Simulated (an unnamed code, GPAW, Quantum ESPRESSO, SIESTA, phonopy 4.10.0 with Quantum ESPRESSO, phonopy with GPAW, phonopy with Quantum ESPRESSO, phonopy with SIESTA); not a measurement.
# NaTaTe3 (Pm-3m): zone-centre modes from displaced atoms

Aim: the zone-centre modes of NaTaTe3 (Pm-3m) from the forces on displaced atoms, in more than one program.

Main program and level: Quantum ESPRESSO 7.5; DFT PBEsol, plane waves, GBRV ultrasoft pseudopotentials (first level).

The structure was built from a prototype and need not be the compound's stable phase.

## Step 1: The starting structure

It takes space group Pm-3m (No. 221, cubic). The conventional cell has a = 5.529 Å, b = 5.529 Å, c = 5.529 Å, α = 90.00°, β = 90.00°, γ = 90.00°. Na has 12 Te at 3.91 Å nearest. Ta has 6 Te at 2.76 Å nearest. Nearest to Te lie 2 Ta at 2.76 Å and 4 Na at 3.91 Å. Farther neighbours and most contacts between anions are not listed.

## Step 2: A first look

A cheap run with smearing and empty bands tells whether the crystal has a gap, which sets the smearing width and the k meshes later on.

This step: DFT PBEsol, scalar-relativistic, plane waves, PAW; PAW set soft_1 (unnamed code).

Input file input.yaml:

```yaml
crystal:
  lattice:
    - [5.529, 0.0, 0.0]
    - [0.0, 5.529, 0.0]
    - [0.0, 0.0, 5.529]
  atoms:
    - { symbol: Na, position: [0.0, 0.0, 0.0] }
    - { symbol: Ta, position: [0.5, 0.5, 0.5] }
    - { symbol: Te, position: [0.5, 0.5, 0.0] }
    - { symbol: Te, position: [0.5, 0.0, 0.5] }
    - { symbol: Te, position: [0.0, 0.5, 0.5] }
kpoints:
  mp_grid: { grid: [4, 4, 4] }
hamiltonian:
  xc: pbesol
  pseudopotentials: { kind: paw, paw: { folder: soft_1 }, xc_functional: pbe }
scf:
  occupations: { method: gaussian, width: 0.1 }
output:
  forces: true
  stress: true
  eigenvalues: true
```

Run with:

```bash
dft run input.yaml --threads 4 --pin off --max-ram 9216MiB --backend cpu --events-out ev --progress --plain --runs-dir out
```

Numbers of over 12 decimals in the logs are rounded to 6 here.

The log of the run:

```text
Engine: dft, aarch64-unknown-linux-gnu
Pseudopotentials: kind: paw
Pseudopotential: Na, paw, valence charge 9, recommended cutoff 420 eV (normal), soft_1/Na.paw
Pseudopotential: Ta, paw, valence charge 13, recommended cutoff 420 eV (normal), soft_1/Ta.paw
Pseudopotential: Te, paw, valence charge 16, recommended cutoff 420 eV (normal), soft_1/Te.paw
Functional definition: PBEsol
  exchange = pbesol_x
  correlation = pbesol_c
Crystal: 5 atoms, lattice volume = 169.021 Å³
Basis set: ecut = 420 eV, 3287 PW (Γ), exchange–correlation on 80×80×80 points (8 copies of the dense FFT grid, shifted against one another)
Bands: 42, of which v1, the nominal top of the filled ones, is band 35 counted from 1 (34 counted from 0)
Symmetry: 48 space group operations
Space group: Pm-3m (ITA 221), of the structure as read, at distance tolerance 5.5e-5 Å
k-points: 10 of 64
[...]
--- Forces (eV/Å), atoms counted from 1 ---
  atom   1  Na    -0.00000000     0.00000000     0.00000000
  atom   2  Ta     0.00000000     0.00000000     0.00000000
  atom   3  Te    -0.00000000    -0.00000000    -0.00000000
  atom   4  Te     0.00000000    -0.00000000    -0.00000000
  atom   5  Te     0.00000000     0.00000000     0.00000000
  max |Σ_I F_I| component: 5.91e-29 eV/Å
--- Stress (GPa, compression-positive) ---
       -2.838056       0.000000       0.000000
        0.000000      -2.838056       0.000000
        0.000000       0.000000      -2.838056
  P = ⅓ Tr σ = -2.8381 GPa (-28.381 kbar)
--- Band table (eV; the first three rows and the last of 10) ---
  k-point 0: bands = [... 31 lower, 6.1044, 6.2657, 6.2657, 6.2657, 6.7841, 6.7841, 6.7841, 7.7329, ... 3 higher]
  k-point 1: bands = [... 31 lower, 5.3337, 5.8341, 6.2805, 6.5422, 6.5422, 7.7690, 7.7690, 8.0424, ... 3 higher]
  k-point 2: bands = [... 31 lower, 4.6343, 5.6052, 6.2956, 6.5762, 6.5762, 8.0557, 8.2456, 8.4670, ... 3 higher]
  k-point 9: bands = [... 31 lower, 3.1718, 7.5643, 7.5643, 7.5643, 8.3130, 8.3130, 8.3130, 8.3251, ... 3 higher]
[key lines of the parts left out:]
SCF converged after 10 iterations
Free energy (F): -31988.749046 eV
Fermi energy:    7.138478 eV
```

Run time: 1.6 s. Hardware: 4 threads of Arm Neoverse V1, shared host; peak memory 0.49 GiB.

Numbers from this step:

```yaml
pressure: -2.838 GPa
volume_per_atom: 33.80 Å³
gap_on_the_k_mesh: 0 eV
```

No gap opens on this mesh, so smearing is kept; the start stands at -2.8 GPa.

## Step 3: The level's own cell, Quantum ESPRESSO PBEsol

A level has its own equilibrium cell, which is sought here; levels that aren't relaxed below take the first one's cell. Plane waves with GBRV ultrasoft potentials: the basis doesn't move with the atoms and converges with the cutoff.

This step: DFT PBEsol, plane waves, GBRV ultrasoft pseudopotentials (Quantum ESPRESSO 7.5).

Input file relax.py:

```python
import os
import numpy as np
from ase.io import read, write
from ase.calculators.espresso import Espresso, EspressoProfile
from ase.constraints import FixSymmetry
from ase.optimize import BFGS
from ase.filters import FrechetCellFilter

def calculator(label):
    return Espresso(profile=EspressoProfile(command='mpirun -n 4 pw.x -nk 4', pseudo_dir=os.path.abspath('pseudo')), directory=label,
                    pseudopotentials={'Na': 'Na.upf', 'Ta': 'Ta.upf', 'Te': 'Te.upf'}, kpts=(6, 6, 6),
                    input_data=dict(ecutwfc=61.0, ecutrho=366.0, occupations='smearing', smearing='fd', degauss=0.00735, conv_thr=1e-10,
                                    mixing_beta=0.7, electron_maxstep=200, tprnfor=True, tstress=True, disk_io='none'))

atoms = read('POSCAR')
atoms.set_constraint(FixSymmetry(atoms, symprec=1e-3))
atoms.calc = calculator('relax')
opt = BFGS(FrechetCellFilter(atoms), trajectory='relax.traj')
if not opt.run(fmax=0.002, steps=80):
    raise RuntimeError('relaxation not converged')
print('cell', atoms.cell.cellpar().round(4), 'volume per atom', round(atoms.get_volume() / len(atoms), 4))
```

Input file POSCAR:

```
Na Ta Te
 1.0000000000000000
     5.5289999999999999    0.0000000000000000    0.0000000000000000
     0.0000000000000000    5.5289999999999999    0.0000000000000000
     0.0000000000000000    0.0000000000000000    5.5289999999999999
 Na  Ta  Te 
   1   1   3
Direct
  0.0000000000000000  0.0000000000000000  0.0000000000000000
  0.5000000000000000  0.5000000000000000  0.5000000000000000
  0.5000000000000000  0.5000000000000000  0.0000000000000000
  0.5000000000000000  0.0000000000000000  0.5000000000000000
  0.0000000000000000  0.5000000000000000  0.5000000000000000
```

Run with:

```bash
python relax.py
```

The log of the run:

```text
[clock times left out]
Step          Energy          fmax
BFGS:    0    -4302.946213        0.506563
BFGS:    1    -4302.956715        0.464071
BFGS:    2    -4303.008597        0.033097
BFGS:    3    -4303.008867        0.001892
cell [ 5.4401  5.4401  5.4401 90.     90.     90.    ] volume per atom 32.2004
```

Relaxation path:

```csv
step,energy less that of the first step (eV),volume (Å³)
1,0.0000,169.02
2,-0.0105,168.29
3,-0.0624,160.49
4,-0.0627,161.00
```

```csv
"conventional cell, symmetrised",before,after,change
a (Å),5.529,5.440,-1.6 %
b (Å),5.529,5.440,-1.6 %
c (Å),5.529,5.440,-1.6 %
volume (Å³/atom),33.80,32.20,-4.7 %
```

Final coordinates:

```xyz
5
Lattice="5.4401 0.0000 0.0000 0.0000 5.4401 0.0000 0.0000 0.0000 5.4401" Properties=species:S:1:pos:R:3 pbc="T T T"
Na    0.0000    0.0000    0.0000
Ta    2.7201    2.7201    2.7201
Te    2.7201    2.7201    0.0000
Te    2.7201    0.0000    2.7201
Te    0.0000    2.7201    2.7201
```

Numbers from this step:

- volume per atom: 32.20 Å³

The cutoff is raised for this step, since the stress converges more slowly than the forces and a low one would shrink the cell.

## Step 4: Displaced cells, Quantum ESPRESSO PBEsol (own cell)

At the zone centre all cells move alike, so single atoms of the unit cell are moved, by 0.02 Å along the few directions that symmetry leaves unlike.

Input file forces.py:

```python
import os
import numpy as np
from ase.io import read, write
from ase.calculators.espresso import Espresso, EspressoProfile
from glob import glob

def calculator(label):
    return Espresso(profile=EspressoProfile(command='mpirun -n 4 pw.x -nk 4', pseudo_dir=os.path.abspath('pseudo')), directory=label,
                    pseudopotentials={'Na': 'Na.upf', 'Ta': 'Ta.upf', 'Te': 'Te.upf'}, kpts=(6, 6, 6),
                    input_data=dict(ecutwfc=45.0, ecutrho=270.0, occupations='smearing', smearing='fd', degauss=0.00735, conv_thr=1e-10,
                                    mixing_beta=0.7, electron_maxstep=200, tprnfor=True, tstress=False, disk_io='none'))

forces = []
for name in sorted(glob('POSCAR-*')):
    atoms = read(name, format='vasp')
    atoms.calc = calculator(name.replace('POSCAR', 'disp'))
    forces.append(atoms.get_forces())
    print(name, 'energy', round(atoms.get_potential_energy(), 6), 'eV  largest force', round(float(abs(forces[-1]).max()), 5), 'eV/A', flush=True)
np.save('forces.npy', np.array(forces))
```

Input file POSCAR:

```
Na Ta Te
 1.0000000000000000
     5.4401425000000003    0.0000000000000000    0.0000000000000000
     0.0000000000000000    5.4401425000000003    0.0000000000000000
     0.0000000000000000    0.0000000000000000    5.4401425000000003
 Na  Ta  Te 
   1   1   3
Direct
  0.0000000000000000  0.0000000000000000  0.0000000000000000
  0.5000000000000000  0.5000000000000000  0.5000000000000000
  0.5000000000000000  0.5000000000000000  0.0000000000000000
  0.5000000000000000  0.0000000000000000  0.5000000000000000
  0.0000000000000000  0.5000000000000000  0.5000000000000000
```

Input file displace.py:

```python
import phonopy
from phonopy.interface.calculator import read_crystal_structure, write_supercells_with_displacements

cell, info = read_crystal_structure('POSCAR', interface_mode='vasp')
ph = phonopy.Phonopy(cell, supercell_matrix=[1, 1, 1], primitive_matrix='P')
ph.generate_displacements(distance=0.02)
write_supercells_with_displacements('vasp', ph.supercell, ph.supercells_with_displacements)
ph.save('phonopy_disp.yaml')
print(len(ph.supercells_with_displacements), 'displaced supercells of', len(ph.supercell), 'atoms')
```

Run with:

```bash
python displace.py
python forces.py
```

The log of the run:

```text
POSCAR-001 energy -4302.992366 eV  largest force 0.00427 eV/A
POSCAR-002 energy -4302.991424 eV  largest force 0.15159 eV/A
POSCAR-003 energy -4302.99115 eV  largest force 0.1654 eV/A
```

The largest force components lie between 0.0043 and 0.17 eV/Å; forces this small want a tight SCF. The forces are taken at 45 Ry, well under the cutoff of the relaxation, so they carry a larger basis error.

## Step 5: Force constants by phonopy, Quantum ESPRESSO PBEsol (own cell)

Forces over shifts give the constants, symmetry fills in the rest, and the drift of the forces is removed so that the acoustic modes vanish at Γ.

Input file phonons.py:

```python
import numpy as np
import phonopy

ph = phonopy.load('phonopy_disp.yaml', produce_fc=False, is_nac=False)
f = np.load('forces.npy')
ph.forces = f - f.mean(axis=1, keepdims=True)
ph.produce_force_constants()
ph.symmetrize_force_constants()
ph.run_qpoints([[0, 0, 0]])
print('THz', np.round(ph.qpoints.frequencies[0], 3))
ph.set_irreps([0, 0, 0], degeneracy_tolerance=0.05)
ph.show_irreps()
```

Run with:

```bash
python phonons.py
```

The log of the run:

```text
THz [-1.538 -1.538 -1.538 -0.963 -0.963 -0.963 -0.889 -0.889 -0.889 -0.
  0.     0.     5.517  5.517  5.517]

-------------------------------
  Irreducible representations
-------------------------------
q-point: [0. 0. 0.]
Point group: m-3m
Point group at q-point: m-3m

Original rotation matrices:

     1         2         3         4         5         6
 --------  --------  --------  --------  --------  --------
  1  0  0  -1  0  0   0 -1  0   0  1  0  -1  0  0   1  0  0
  0  1  0   0 -1  0   1  0  0  -1  0  0   0 -1  0   0  1  0
  0  0  1   0  0 -1   0  0  1   0  0 -1   0  0  1   0  0 -1

     7         8         9        10        11        12
 --------  --------  --------  --------  --------  --------
  0  1  0   0 -1  0   1  0  0  -1  0  0   0 -1  0   0  1  0
 -1  0  0   1  0  0   0 -1  0   0  1  0  -1  0  0   1  0  0
  0  0  1   0  0 -1   0  0 -1   0  0  1   0  0 -1   0  0  1

    13        14        15        16        17        18
 --------  --------  --------  --------  --------  --------
 -1  0  0   1  0  0   0  1  0   0 -1  0   0  0  1   0  0 -1
  0  1  0   0 -1  0   1  0  0  -1  0  0   1  0  0  -1  0  0
  0  0 -1   0  0  1   0  0 -1   0  0  1   0  1  0   0 -1  0

    19        20        21        22        23        24
 --------  --------  --------  --------  --------  --------
  0  0  1   0  0 -1   0  0  1   0  0 -1   0  0  1   0  0 -1
  0 -1  0   0  1  0  -1  0  0   1  0  0   0  1  0   0 -1  0
  1  0  0  -1  0  0   0 -1  0   0  1  0  -1  0  0   1  0  0

    25        26        27        28        29        30
 --------  --------  --------  --------  --------  --------
  0  0 -1   0  0  1   0  0 -1   0  0  1   0  0 -1   0  0  1
  1  0  0  -1  0  0   0 -1  0   0  1  0  -1  0  0   1  0  0
  0 -1  0   0  1  0  -1  0  0   1  0  0   0  1  0   0 -1  0

    31        32        33        34        35        36
 --------  --------  --------  --------  --------  --------
  0  0 -1   0  0  1   0  1  0   0 -1  0   1  0  0  -1  0  0
[...]
37        38        39        40        41        42
 --------  --------  --------  --------  --------  --------
[...]
43        44        45        46        47        48
 --------  --------  --------  --------  --------  --------
[...]
Transformation matrix:

 1.000  0.000  0.000
 0.000  1.000  0.000
 0.000  0.000  1.000

Rotation matrices after transformation matrix:

     E         i        C4        S4       C4^2       sgh
 --------  --------  --------  --------  --------  --------
[...]
C4        S4       C4^2       sgh       C2        sgd
 --------  --------  --------  --------  --------  --------
[...]
C4^2       sgh       C2        sgd       C3        S6
 --------  --------  --------  --------  --------  --------
[...]
C2        sgd       C3        S6        C4        S4
 --------  --------  --------  --------  --------  --------
[...]
C3        S6        C2        sgd       C3        S6
 --------  --------  --------  --------  --------  --------
[...]
C4        S4        C3        S6        C4        S4
 --------  --------  --------  --------  --------  --------
[...]
0  1  0   0 -1  0   0  0  1   0  0 -1   0  0  1   0  0 -1
  1  0  0  -1  0  0   1  0  0  -1  0  0   0 -1  0   0  1  0

    C3        S6        C2        sgd       C3        S6
 --------  --------  --------  --------  --------  --------
  0 -1  0   0  1  0  -1  0  0   1  0  0   0 -1  0   0  1  0
  0  0  1   0  0 -1   0  0  1   0  0 -1   0  0 -1   0  0  1
 -1  0  0   1  0  0   0  1  0   0 -1  0   1  0  0  -1  0  0

    C2        sgd       C3        S6        C4        S4
 --------  --------  --------  --------  --------  --------
 -1  0  0   1  0  0   0  1  0   0 -1  0   1  0  0  -1  0  0
  0  0 -1   0  0  1   0  0 -1   0  0  1   0  0 -1   0  0  1
  0 -1  0   0  1  0  -1  0  0   1  0  0   0  1  0   0 -1  0

Character table:

  1 (  -1.538): T1u
    ( 3,   0.0) ( 3, 180.0) ( 1,   0.0) ( 1, 180.0) ( 1, 180.0) ( 1,   0.0)
    ( 1,   0.0) ( 1, 180.0) ( 1, 180.0) ( 1,   0.0) ( 1, 180.0) ( 1,   0.0)
    ( 1, 180.0) ( 1,   0.0) ( 1, 180.0) ( 1,   0.0) ( 0,   0.0) ( 0,   0.0)
    ( 1, 180.0) ( 1,   0.0) ( 0,   0.0) ( 0,   0.0) ( 1,   0.0) ( 1, 180.0)
    ( 0,   0.0) ( 0,   0.0) ( 1, 180.0) ( 1,   0.0) ( 0,   0.0) ( 0,   0.0)
    ( 1,   0.0) ( 1, 180.0) ( 0,   0.0) ( 0,   0.0) ( 1,   0.0) ( 1, 180.0)
    ( 0,   0.0) ( 0,   0.0) ( 1, 180.0) ( 1,   0.0) ( 0,   0.0) ( 0,   0.0)
    ( 1, 180.0) ( 1,   0.0) ( 0,   0.0) ( 0,   0.0) ( 1,   0.0) ( 1, 180.0)

  4 (  -0.963): T2u
    ( 3,   0.0) ( 3, 180.0) ( 1, 180.0) ( 1,   0.0) ( 1, 180.0) ( 1,   0.0)
    ( 1, 180.0) ( 1,   0.0) ( 1, 180.0) ( 1,   0.0) ( 1,   0.0) ( 1, 180.0)
    ( 1, 180.0) ( 1,   0.0) ( 1,   0.0) ( 1, 180.0) ( 0,   0.0) ( 0,   0.0)
    ( 1,   0.0) ( 1, 180.0) ( 0,   0.0) ( 0,   0.0) ( 1, 180.0) ( 1,   0.0)
    ( 0,   0.0) ( 0,   0.0) ( 1,   0.0) ( 1, 180.0) ( 0,   0.0) ( 0,   0.0)
    ( 1, 180.0) ( 1,   0.0) ( 0,   0.0) ( 0,   0.0) ( 1, 180.0) ( 1,   0.0)
    ( 0,   0.0) ( 0,   0.0) ( 1,   0.0) ( 1, 180.0) ( 0,   0.0) ( 0,   0.0)
    ( 1,   0.0) ( 1, 180.0) ( 0,   0.0) ( 0,   0.0) ( 1, 180.0) ( 1,   0.0)

  7 (  -0.889): T1u
[...]
10 (  -0.000): T1u
[...]
13 (   5.517): T1u
    ( 3,   0.0) ( 3, 180.0) ( 1,   0.0) ( 1, 180.0) ( 1, 180.0) ( 1,   0.0)
    ( 1,   0.0) ( 1, 180.0) ( 1, 180.0) ( 1,   0.0) ( 1, 180.0) ( 1,   0.0)
    ( 1, 180.0) ( 1,   0.0) ( 1, 180.0) ( 1,   0.0) ( 0,   0.0) ( 0,   0.0)
    ( 1, 180.0) ( 1,   0.0) ( 0,   0.0) ( 0,   0.0) ( 1,   0.0) ( 1, 180.0)
    ( 0,   0.0) ( 0,   0.0) ( 1, 180.0) ( 1,   0.0) ( 0,   0.0) ( 0,   0.0)
    ( 1,   0.0) ( 1, 180.0) ( 0,   0.0) ( 0,   0.0) ( 1,   0.0) ( 1, 180.0)
    ( 0,   0.0) ( 0,   0.0) ( 1, 180.0) ( 1,   0.0) ( 0,   0.0) ( 0,   0.0)
    ( 1, 180.0) ( 1,   0.0) ( 0,   0.0) ( 0,   0.0) ( 1,   0.0) ( 1, 180.0)
```

Numbers from this step:

```
highest optical zone-centre mode (no LO-TO term) : 184.0 cm⁻¹
lowest optical zone-centre mode                  : -51.31 cm⁻¹
```

No LO-TO term; unit eigenvectors of the mass-weighted matrix. The modes at Γ (shares of kinetic energy by element, %) (negative means imaginary):

```csv
mode,frequency (cm⁻¹),symmetry,Na %,Ta %,Te %
1,-51.3,T1u,96,1,3
2,-51.3,T1u,96,1,3
3,-51.3,T1u,96,1,3
4,-32.1,T2u,0,0,100
5,-32.1,T2u,0,0,100
6,-32.1,T2u,0,0,100
7,-29.6,T1u,0,47,53
8,-29.6,T1u,0,47,53
9,-29.6,T1u,0,47,53
10,0.0,T1u,4,31,65
11,0.0,T1u,4,31,65
12,0.0,T1u,4,31,65
13,184.0,T1u,0,21,79
14,184.0,T1u,0,21,79
15,184.0,T1u,0,21,79
```

Displacements in mode 2 (-51.3 cm⁻¹), the largest set to 1:
```
Na1  0.06  0.31  1.00
Ta2  0.00 -0.01 -0.04
Te3  0.00 -0.01 -0.04
Te4  0.00 -0.01 -0.04
Te5  0.00 -0.01 -0.04
```

Displacements in mode 5 (-32.1 cm⁻¹), the largest set to 1:
```
Na1  0.00  0.00  0.00
Ta2  0.00  0.00  0.00
Te3 -0.20  0.84  0.00
Te4  0.20  0.00  1.00
Te5  0.00 -0.84 -1.00
```

The lowest optical mode at Γ is imaginary, 51i cm⁻¹.

## Step 6: Forces on displaced atoms, SIESTA PBEsol DZP

Strictly confined atomic orbitals (DZP) keep the basis small; forces then carry an error of the basis and a ripple from the real-space grid.

This step: DFT PBEsol, numerical atomic orbitals (DZP), PseudoDojo norm-conserving pseudopotentials converted to PSML (SIESTA 5.4.2).

Input file forces.py:

```python
import os
import numpy as np
from ase.io import read, write
from ase.units import Rydberg
from ase.calculators.siesta import Siesta
from ase.calculators.siesta.parameters import Species
from glob import glob

def calculator(label):
    return Siesta(label='siesta', directory=label, command='mpirun -n 4 siesta < PREFIX.fdf > PREFIX.out', xc='PBEsol', basis_set='DZP',
                  energy_shift=0.005 * Rydberg, mesh_cutoff=800 * Rydberg, spin='non-polarized', pseudo_path=os.path.abspath('pseudo'), symlink_pseudos=True,
                  species=[Species(symbol=e, basis_set='DZP', pseudopotential=e + '.psml') for e in ['Na', 'Ta', 'Te']],
                  fdf_arguments={'kgrid.MonkhorstPack': ['8 0 0 0.0', '0 8 0 0.0', '0 0 8 0.0'], 'SCF.DM.Tolerance': 1e-6, 'MaxSCFIterations': 200, 'SCF.MustConverge': True,
                                 'ElectronicTemperature': '0.1 eV', 'SCF.Mixer.Weight': 0.2, 'SCF.Mixer.History': 8, 'Diag.ParallelOverK': True,
                                 'Grid.CellSampling': ['0.5 0.5 0.0', '0.5 0.0 0.5', '0.0 0.5 0.5']})

forces = []
for name in sorted(glob('POSCAR-*')):
    atoms = read(name, format='vasp')
    atoms.calc = calculator(name.replace('POSCAR', 'disp'))
    forces.append(atoms.get_forces())
    print(name, 'energy', round(atoms.get_potential_energy(), 6), 'eV  largest force', round(float(abs(forces[-1]).max()), 5), 'eV/A', flush=True)
np.save('forces.npy', np.array(forces))
```

POSCAR is that of step 4.

displace.py is that of step 4.

Run with:

```bash
python displace.py
python forces.py
```

The log of the run:

```text
POSCAR-001 energy -11555.522145 eV  largest force 0.01057 eV/A
POSCAR-002 energy -11555.521182 eV  largest force 0.14913 eV/A
POSCAR-003 energy -11555.520884 eV  largest force 0.16428 eV/A
```

Worked out from the results:

```yaml
net_force_left_over_by_displaced_cell: 1.30e-4, 1.00e-4, 5.00e-5 eV/Å
```

The largest force components lie between 0.011 and 0.16 eV/Å.

(Continued in part 2 of 2.)

[Host names and launcher messages were left out of these logs when they were recorded.]

[Logs are printed without paths, hosts, clocks, repeated set-up lines and the standing remarks that a program may print on its own settings, such as how far it seeks lower states.]

[Hosts, paths, dates, database ids (printed as entryN), source tags and the programs' standing remarks are cut or masked in the printed files.]
